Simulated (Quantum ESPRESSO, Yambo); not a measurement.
Two runs on SnO2 (1T monolayer).

The cell holds 3 atoms: 1 Sn and 2 O. Cell: a = 3.235 Å, b = 3.235 Å, c = 14.000 Å, α = 90.0°, β = 90.0°, γ = 120.0°. Vacuum lies along c.

```
Sn O
1.0
     3.23513    0.00000    0.00000
    -1.61757    2.80171    0.00000
     0.00000    0.00000   14.00000
Sn O
1 2
Cartesian
  0.0000 0.0000 7.0000
  0.0000 1.8678 8.0128
  1.6176 0.9339 5.9872
```

The structure was relaxed with PBE. The runs that relaxed it are not among those shown.

The first (Yambo, G0W0 on PBE, norm-conserving files, 9×9×1 mesh, 131 bands, screening to 142.9 eV, Godby-Needs plasmon pole) moved the gap on the mesh from 2.56 eV to 4.87 eV.

What gap does the second give (Yambo, one-shot Hartree-Fock on PBE, norm-conserving files, 9×9×1 mesh, 131 bands, static)?

11.40 eV, that is +6.53 eV from the first. Without screening, exchange opens the gap far too much.

The many-body steps are scalar-relativistic: spin-orbit coupling is not in them.

Wall times in the study that this comes from, which may hold more runs than are used here (SnO2, 3 atoms, cutoff 84 Ry), all on 4 MPI ranks of Arm Neoverse V1, shared host:

| program | run | level | k-mesh | bands | screening cutoff | frequencies | wall time |
| --- | --- | --- | --- | --- | --- | --- | --- |
| Quantum ESPRESSO's pw.x | SCF | PBE | 12×12×1 | – | – | – | 23 s |
| Quantum ESPRESSO's pw.x | states at fixed density | PBE | 9×9×1 | 263 | – | – | 1.7 min |

Each time is that of one step. Some steps read the files of earlier runs, which need not all be listed here.

[Paths, hosts, dates, memory and timing lines, banners, echoed tables and standing remarks are left out of the program output.]

[Logs are printed without paths, hosts, clocks, repeated set-up lines and the standing remarks that a program may print on its own settings, such as how far it seeks lower states.]

[Runs of the session that timed out or met a known fault of the program may be left out.]

[Hosts, paths, dates, database ids (printed as entryN), source tags and the programs' standing remarks are cut or masked in the printed files.]

[This study's Quantum ESPRESSO runs used version 7.5.]
